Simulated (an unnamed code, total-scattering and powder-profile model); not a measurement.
# What does this PDF say?

The sample is crystalline RuS3. Simulated PDF in the usual small-box form: Gaussian pair peaks weighted by bi bj/⟨b⟩² (atomic numbers for X-rays), the baseline −4πρ₀r, resolution damping and a Fourier cut at Qmax. Settings: X-ray weights (bi = Z), Uiso Ru 0.0051, S 0.0087 Å², Qmax 27 Å⁻¹, Qdamp 0.02 Å⁻¹, Qbroad 0.01 Å⁻¹, δ₂ 2 Å², r up to 15.0 Å.

```text
 1.00  -0.53   1.20  -0.64   1.40  -0.72   1.60  -0.78
 1.80  -0.85   2.00  -0.92   2.20   2.13   2.40   3.97
 2.60  -1.21   2.80  -1.41   3.00  -1.34   3.20   0.72
 3.40   0.11   3.60  -1.72   3.80  -1.91   4.00  -2.02
 4.20  -2.12   4.40  -1.77   4.60   3.54   4.80  -0.45
 5.00   0.18   5.20   8.13   5.40  -0.53   5.60  -0.25
 5.80  -0.78   6.00  -2.82   6.20  -3.02   6.40  -0.58
 6.60   5.00   6.80   1.00   7.00   5.87   7.20  -1.10
 7.40  -1.55   7.60  -3.46   7.80  -3.45   8.00   0.45
 8.20  -0.29   8.40   2.45   8.60  -0.12   8.80  -1.65
 9.00  -4.11   9.20  -2.22   9.40   0.99   9.60   6.60
 9.80  -0.79  10.00  -3.58  10.20  -2.31  10.40   6.67
10.60   5.82  10.80  -0.30  11.00  -4.18  11.20  -2.59
11.40   4.98  11.60   1.91  11.80  -0.19  12.00  -3.91
12.20  -5.34  12.40   3.07  12.60   4.40  12.80  -3.54
13.00  -3.86  13.20   1.23  13.40   1.86  13.60  -3.64
13.80  -1.27  14.00   3.33  14.20  -0.99  14.40  -3.66
14.60   0.16  14.80   9.38  15.00   1.98
```
(pairs of r in Å and G in Å⁻²)

Q: Which pairs make the first peaks, at what distances and how many?

| maximum (Å) | G (Å⁻²) | heaviest pairs near it |
| --- | --- | --- |
| 2.32 | 6.1 | Ru–S 2.321 Å, 6 per Ru on average |
| 3.28 | 1.3 | S–S 3.282 Å, 8 per S on average |

Weights bi bj/⟨b⟩² an atom pair: Ru–Ru 3.66, Ru–S 1.33, S–S 0.48.

Below the shortest distance G follows −4πρ₀r with ρ₀ = 0.0400 Å⁻³, a slope of -0.503 Å⁻³. The cut at Qmax adds ripples of period 2π/Qmax = 0.23 Å.

The structure:

Space group Pm-3m (no. 221), a = 4.6415 Å.

```
site  atom    x  y  z
  1a    Ru    0  0  0
  3d     S  1/2  0  0
```

The structure is made up (other elements in a known structure type) and was relaxed with DFT (PBE) in that symmetry; it need not be stable.

Cost of the run (unnamed code, cell relaxation, PBE, RuS3, 4 atoms, k-mesh 6×6×6, cutoff 420 eV): 2.7 s of wall time on 4 threads of Arm Neoverse V2, shared host.

[Logs are printed without paths, hosts, clocks, repeated set-up lines and the standing remarks that a program may print on its own settings, such as how far it seeks lower states.]

[A formula made up here can match a known compound.]
